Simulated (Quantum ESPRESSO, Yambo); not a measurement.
# A GW chain in Yambo: MoS2 (2H monolayer), part 3 of 3

How does a plane-wave GW calculation on MoS2 (2H monolayer) run from the first input to the gap?

Quantum ESPRESSO 7.5 and Yambo 5.3.0; PBE and many-body steps on it, plane waves. Known limits of the many-body steps: not at the basis limit; no spin-orbit coupling.

So far. Step 3 (Bands along the symmetry lines): The gap is 1.657 eV, as in the run before at this level. Step 4 (Empty states on the mesh, 9×9×1 mesh, 199 bands): On this mesh the gap is 1.657 eV.

## Step 6: Screening and self-energy, 9×9×1 mesh, 199 bands, screening to 163.3 eV

Now the one-shot GW correction: screening in the RPA, then the self-energy of the levels asked for.

This step: G0W0 on PBE, plane waves, norm-conserving pseudopotentials.

Input file gw3.in:

```
HF_and_locXC
gw0
dyson
ppa
em1d
rim_cut
rim_w
RandQpts= 3000000
RandGvec= 100 RL
CUTGeo= "slab z"
RandGvecW= 9 RL
EXXRLvcs= 72 Ry
VXCRLvcs= 288 Ry
Chimod= "HARTREE"
% BndsRnXp
 1 | 199 |
%
NGsBlkXp= 12 Ry
% LongDrXp
 1 | 1 | 0 |
%
% GbndRnge
 1 | 199 |
%
DysSolver= "n"
ExtendOut
PPAPntXp= 27.21138 eV
% QPkrange
 1 | 1 | 12 | 15 |
 12 | 12 | 12 | 15 |
%
```

Command:

```console
$ OMP_NUM_THREADS=1 mpirun -n 4 yambo -F gw3.in -J gw3 -C gw3 > gw3.log
```

Log:

```text
 Yambo, version 5.3.0

 [02] CORE Variables Setup
 =========================

  [... cell, symmetries and grids as in the set-up ...]

  [02.05] Energies & Occupations
  ==============================

  [X] === General ===
  [X] Electronic Temperature                        :  0.000000  0.000000 [eV K]
  [X] Bosonic    Temperature                        :  0.000000  0.000000 [eV K]
  [X] Finite Temperature mode                       : no
  [X] El. density                                   :  0.18495E+24 [cm-3]
  [X] Fermi Level                                   :  0.265295 [eV]

  [X] === Gaps and Widths ===
  [X] Conduction Band Min                           :  1.657368 [eV]
  [X] Valence Band Max                              :  0.000000 [eV]
  [X] Filled Bands                                  :  13
  [X] Empty Bands                                   :   14  199
  [X] Direct Gap                                    :  1.675666 [eV]
  [X] Direct Gap localized at k                     :  12
  [X] Indirect Gap                                  :  1.657368 [eV]
  [X] Indirect Gap between kpts                     :   1  12
  [X] Last valence band width                       :  0.962486 [eV]
  [X] 1st conduction band width                     :  1.095029 [eV]

 [03] Transferred momenta grid and indexing
 ==========================================

 IBZ Q-points                                      :  12
 BZ  Q-points                                      :   81

 K/Q-points units:
 rlu = crystal or reduced units; cc = cartesian coordinates; iku = interal k-units

 Q [ 1]         [rlu]:  0.000000  0.000000  0.000000
 Q [ 2]         [rlu]:  0.14170E-16  0.11111       0.0000
 Q [ 3]         [rlu]:  0.28340E-16  0.22222       0.0000
 Q [ 4]         [rlu]:  0.42510E-16  0.33333       0.0000
 Q [ 5]         [rlu]:  0.56679E-16  0.44444       0.0000
 Q [ 6]         [rlu]:  0.111111  0.111111  0.000000
 Q [ 7]         [rlu]:  0.111111  0.222222  0.000000
 Q [ 8]         [rlu]:  0.111111  0.333333  0.000000
 Q [ 9]         [rlu]:  0.111111  0.444444  0.000000
 Q [10]         [rlu]:  0.222222  0.222222  0.000000
 Q [11]         [rlu]:  0.222222  0.333333  0.000000
 Q [12]         [rlu]:  0.333333  0.333333  0.000000

 [04] Coloumb potential Random Integration (RIM)
 ===============================================

 Performing RIM of v_slab

  [04.01] RIM initialization
  ==========================

  * Diagonal components only detected *

  8 x (sBL volume)        :  0.025824 [a.u.]
  sBZ random points       :  3000000
  Points outside the sBZ  :  24000829
  RL volume               :  0.261471 [a.u.]
  Integrated volume       :  0.261462 [a.u.]

  [04.02] RIM integrals
  =====================

  Gamma point sphere radius             :  0.031447 [a.u.]
  Points outside the sphere             :  2398884
  [Int_sBZ(q=0) 1/q^2]*(Vol_sBZ)^(-1/3) =:  7.374896
                                 should be <:  7.795600

  Summary of Coulomb integrals for non-metallic bands |Q|[au] RIM/Bare

  Q [1] 0.100000E-4 0.946033 * Q [2] 0.133929 0.950002
  Q [6] 0.231971 1.008643 * Q [3] 0.267857 1.013423
  Q [7] 0.354342 1.014362 * Q [4] 0.401786 1.012869
  Q [10] 0.463943 1.010567 * Q [8] 0.482887 1.009963
  Q [5] 0.535715 1.008388 * Q [11] 0.583782 1.007141
  Q [9] 0.613738 1.006517 * Q [12] 0.695914 1.005079
  Non-periodic chartesian directions : none
  Optical renormalization            :  30.23562 [au]
  Polarizability dimension           : length

 [05] Coloumb potential CutOffslab
 =================================

 Cut directionsZ
 Slab Cutoff:Z
 Symmetry test passed : yes

 [06] Dipoles
 ============

  [06.01] Setup: observables and procedures
  =========================================

  [WARNING] [x,Vnl] slows the Dipoles computation. To neglect it rename the ns.kb_pp file

 [07] Dynamic Dielectric Matrix (PPA)
 ====================================

 [WR./gw3//ndb.pp]---------------------------------------------------------------
  Brillouin Zone Q/K grids (IBZ/BZ)                :   12   81   12   81
  RL vectors                                       :  12105 [WF]
  Coulomb cutoff potential                         : slab z
  Electronic Temperature                           :  0.000000 [K]
  Bosonic    Temperature                           :  0.000000 [K]
  PPA    diel. fun.  energies                      : Perdew, Burke & Ernzerhof(X)+Perdew, Burke & Ernzerhof(C)
  wavefunctions                                    : Perdew, Burke & Ernzerhof(X)+Perdew, Burke & Ernzerhof(C)
  Global Gauge                                     : length
  X matrix size                                    :   687
  X band range                                     :    1  199
  X e/h energy range                               : -1.000000 -1.000000 [eV]
  X Time ordering                                  : R
  X Hxc Kernel                                     : HARTREE
  X Drude frequency                                :  0.000000  0.000000
  X poles                                          :  100.0000 [o/o]
  RL vectors in the sum                            :  12105
  [r,Vnl] included                                 : yes
  Field direction                                  :  0.707107E-5  0.707107E-5   0.00000
  BZ energy Double Grid                            : no
  BZ energy DbGd points                            : 0
  BZ Q point size factor                           : -1.000000
  X Optical Averaged directions                    : none

 [08] Local Exchange-Correlation + Non-Local Fock
 ================================================

 [VXC] Plane waves :   78259
 [EXS] Plane waves :   9759

 QP @ state[ 1 ] K range:  1  1
 QP @ state[ 1 ] b range:  12  15
 QP @ state[ 2 ] K range:  12  12
 QP @ state[ 2 ] b range:  12  15

 [xc] Functional : Perdew, Burke & Ernzerhof(X)+Perdew, Burke & Ernzerhof(C)
 [xc] LIBXC used to calculate xc functional
  PP Number of Atomic Species                      :  2
  NLCC RL compoments                               :   78259
  PP Number of Atomic Species                      :  2
  NLCC RL compoments                               :   78259

 [xc] E_xc :  -12.42130 [Ha]
      E_xc :  -24.84259 [Ry]

  Local XC kind (lXC) : Perdew, Burke & Ernzerhof(X)+Perdew, Burke & Ernzerhof(C)
  Non-Local XC kind (nlXC) : Hartree-Fock

  Corrections @ K [1] :  [eV]
 <12|nlXC|12> = -17.85527 -0.11829E-16 <12|lXC|12> = -16.07685 -0.37763E-15
 <13|nlXC|13> = -16.39224  0.17226E-17 <13|lXC|13> = -15.34980 -0.18882E-15
 <14|nlXC|14> = -11.14032  0.23906E-17 <14|lXC|14> = -15.61706 -0.15105E-14
 <15|nlXC|15> = -11.14032  0.26187E-17 <15|lXC|15> = -15.61706 -0.11518E-30

  Corrections @ K [12] :  [eV]
 <12|nlXC|12> = -17.64755  0.11396E-16 <12|lXC|12> = -14.49068  0.59005E-16
 <13|nlXC|13> = -16.82264 -0.19260E-17 <13|lXC|13> = -16.36228  0.94408E-16
 <14|nlXC|14> = -13.50434  0.18187E-17 <14|lXC|14> = -17.57978  0.35403E-16
 <15|nlXC|15> = -10.37250 -0.24861E-17 <15|lXC|15> = -15.33105  0.11801E-16

  [08.01] Hartree-Fock occupations report
  =======================================

  [Hartree-Fock] === General ===
  [Hartree-Fock] Electronic Temperature             :  0.000000  0.000000 [eV K]
  [Hartree-Fock] Bosonic    Temperature             :  0.000000  0.000000 [eV K]
  [Hartree-Fock] Finite Temperature mode            : no
  [Hartree-Fock] El. density                        :  0.18495E+24 [cm-3]
  [Hartree-Fock] Fermi Level                        :  0.265295 [eV]

  [Hartree-Fock] === Gaps and Widths ===
  [Hartree-Fock] Conduction Band Min                :  1.982803 [eV]
  [Hartree-Fock] Valence Band Max                   : -0.103589 [eV]
  [Hartree-Fock] Filled Bands                       :  13
  [Hartree-Fock] Empty Bands                        :   14  199
  [Hartree-Fock] Direct Gap                         :  2.335663 [eV]
  [Hartree-Fock] Direct Gap localized at k          :  11
  [Hartree-Fock] Indirect Gap                       :  2.086392 [eV]
  [Hartree-Fock] Indirect Gap between kpts          :   2   7
  [Hartree-Fock] Last valence band width            :  0.938858 [eV]
  [Hartree-Fock] 1st conduction band width          :  5.246331 [eV]

 [09] Dyson equation: Newton solver
 ==================================

  [09.01] RIM-W interpolation
  ===========================

  [WARNING] RIM-W works only for 2D semiconductors with slab cutoff
  Found compatible q grid: 2D
  q_min[ 1 ]:  0.11111      0.32978E-11   0.0000     [rlu]
   0.111111  0.055556  0.000000 [iku]
  q_min[ 2 ]:  0.14170E-16  0.11111       0.0000     [rlu]
   0.14170E-16  0.11111       0.0000     [iku]
  G-vectors :   9
  G-vectors loaded:   63
  Number of interpolated frequencies:  2

  Evaluating coefficients q = 0
  Evaluating coefficients q = 0

  [09.02] RIM-W integrals
  =======================

  8 x (sBL volume)        :  0.025824 [a.u.]
  sBZ random points       :  3000000
  Points outside the sBZ  :  24000829
  RL volume               :  0.261471 [a.u.]
  Integrated volume       :  0.261462 [a.u.]

  [09.03] RIM integrals
  =====================

  Comparison between head Wc = W - v averages: < Wc > [au] RIM-W/RIM

   < -Wc [Q = 1] > 0.287660E-1 0.430106E-4 * < -Wc [Q = 2] > 0.005265 0.005147
   < -Wc [Q = 3] > 0.001090 0.001073 * < -Wc [Q = 4] > 0.394495E-3 0.391048E-3
   < -Wc [Q = 5] > 0.185861E-3 0.184823E-3 * < -Wc [Q = 6] > 0.001543 0.001515
   < -Wc [Q = 7] > 0.543869E-3 0.538412E-3 * < -Wc [Q = 8] > 0.245087E-3 0.243626E-3
   < -Wc [Q = 9] > 0.129056E-3 0.128519E-3 * < -Wc [Q = 10] > 0.272657E-3 0.271015E-3
   < -Wc [Q = 11] > 0.148408E-3 0.147817E-3 * < -Wc [Q = 12] > 0.917492E-4 0.914803E-4

  Comparison between head Wc = W - v averages: < Wc > [au] RIM-W/RIM

   < -Wc [G = 1,G`=0] > 0.287660E-1 0.430106E-4 * < -Wc [G = 2,G`=0] >-0.001404 0.000000
   < -Wc [G = 3,G`=0] >-0.001404 0.000000 * < -Wc [G = 4,G`=0] >-0.650332E-6  0.00000
   < -Wc [G = 5,G`=0] >-0.650332E-6  0.00000 * < -Wc [G = 6,G`=0] > 0.102960E-3  0.00000
   < -Wc [G = 7,G`=0] > 0.102960E-3  0.00000 * < -Wc [G = 8,G`=0] >-0.149861E-4  0.00000
   < -Wc [G = 9,G`=0] >-0.149861E-4  0.00000

 [10] G0W0 (W PPA)
 =================

 [  GW  ] Bands range     :    1  199
 [GW/PPA] G damping       :  0.100000 [eV]

 QP @ state[ 1 ] K range:  1  1
 QP @ state[ 1 ] b range:  12  15
 QP @ state[ 2 ] K range:  12  12
 QP @ state[ 2 ] b range:  12  15

  Sc/G bands                                       :    1  199
  Sc/G damping                                     :  0.100000 ev
  Sc bands terminator                              : no
  Sx RL components                                 :   9759

  QP @ state[ 1 ] K range                          :  1  1
  QP @ state[ 1 ] b range                          :  12  15
  QP @ state[ 2 ] K range                          :  12  12
  QP @ state[ 2 ] b range                          :  12  15
  GF energies kind                                 : Perdew, Burke & Ernzerhof(X)+Perdew, Burke & Ernzerhof(C)
  GF WF`s kind                                     : Perdew, Burke & Ernzerhof(X)+Perdew, Burke & Ernzerhof(C)
  Xs energies kind                                 : Perdew, Burke & Ernzerhof(X)+Perdew, Burke & Ernzerhof(C)
  Xs WF`s kind                                     : Perdew, Burke & Ernzerhof(X)+Perdew, Burke & Ernzerhof(C)

 [14] Game Over & Game summary
```

This step gave:

| Item | Value |
| --- | --- |
| G0W0 gap on the points computed | 2.587 eV |
| starting gap on the mesh | 1.657 eV |
| k of the valence top | 0.3333, 0.3333, 0 |
| k of the conduction bottom | 0.3333, 0.3333, 0 |
| least direct G0W0 gap on the computed points | 2.587 eV |
| Z at the valence top | 0.7482 |
| Z at the conduction bottom | 0.7440 |

The gap on the mesh goes from 1.66 eV to 2.59 eV, a correction of +0.93 eV.

Limits: finite bands, cutoff and mesh; no spin-orbit coupling. v1 is the top filled band, c1 the lowest empty one. Levels before and after the correction, in eV, zero at the valence-band top of each column:

```tsv
	conduction bottom	valence top
Kohn-Sham	1.66	0.00
G0W0	2.59	0.00
```

```tsv
	level	energy (eV)
Kohn-Sham	(0.333 0.333 0) v2	-2.145
Kohn-Sham	(0.333 0.333 0) v1	-0.018
Kohn-Sham	(0.333 0.333 0) c1	1.657
Kohn-Sham	(0.333 0.333 0) c2	3.058
G0W0	(0.333 0.333 0) v2	-2.617
G0W0	(0.333 0.333 0) v1	0.000
G0W0	(0.333 0.333 0) c1	2.587
G0W0	(0.333 0.333 0) c2	3.940
```

## Step 7: Where the time went

Times are wall times on the hardware named with each run, good to a factor of about two.

```tsv
step	time	memory (GiB)
ground state	16 s	0.45
bands along the symmetry lines	7.5 s	0.35
empty states on the mesh	55 s	0.91
```

## Step 8: Results

- PBE gap: 1.66 eV, indirect (only 18 meV under the direct gap)
- G0W0 gap on the mesh: 2.59 eV
- GW settings: 9×9×1 mesh, 199 bands, screening to 163.3 eV, Godby-Needs plasmon pole
- known limits: not at the basis limit; no spin-orbit coupling

**Reading.** G0W0 moves the gap on the mesh from 1.66 eV to 2.59 eV (+0.93 eV), with Z of 0.75 and 0.74 at the edges. Only 2 of the mesh's irreducible points were corrected, so a valley elsewhere could overtake. The dearest step here is «screening and self-energy». Against experiment, by G0W0@PBE: the direct gap of 2.59 eV lies +0.09 eV from the measured 2.5 eV (electronic, 77 K, lower bound, suspended, 2014); the gap of 2.59 eV lies −0.16 eV from the measured 2.75 eV (electronic, 77 K, 2017); the direct gap of 2.59 eV lies +0.72 eV from the measured 1.87 eV (exciton, 300 K, 2014); the direct gap of 2.59 eV lies +0.76 eV from the measured 1.832 eV (exciton, on SiO2/Si, 2020); the gap of 2.59 eV lies +0.19 eV from the measured 2.4 eV (electronic, on HOPG, 2021). An exciton line or allowed optical edge lies below the quasiparticle gap by the binding energy; a forbidden edge can push the onset above it. The computed sheet is free-standing; a substrate or cover screens it further and lowers both gap and binding, while the exciton line moves little. The calculation has static nuclei and no excitons; a measured gap holds zero-point and thermal motion, which mostly lowers it. Bands and cutoff are finite, so the gap is not at the basis limit. The miss can reach some tenths of an eV and take either sign; the mesh is an error of its own. In the G0W0 run levels were corrected at 2 k points alone, so a gap called «on the mesh» is the least over those, and an edge elsewhere would be missed. The many-body steps are scalar-relativistic: spin-orbit coupling is not in them.

[Paths, hosts, dates, memory and timing lines, banners, echoed tables and standing remarks are left out of the program output.]

[Logs are printed without paths, hosts, clocks, repeated set-up lines and the standing remarks that a program may print on its own settings, such as how far it seeks lower states.]

[Runs of the session that timed out or met a known fault of the program may be left out.]

[Hosts, paths, dates, database ids (printed as entryN), source tags and the programs' standing remarks are cut or masked in the printed files.]
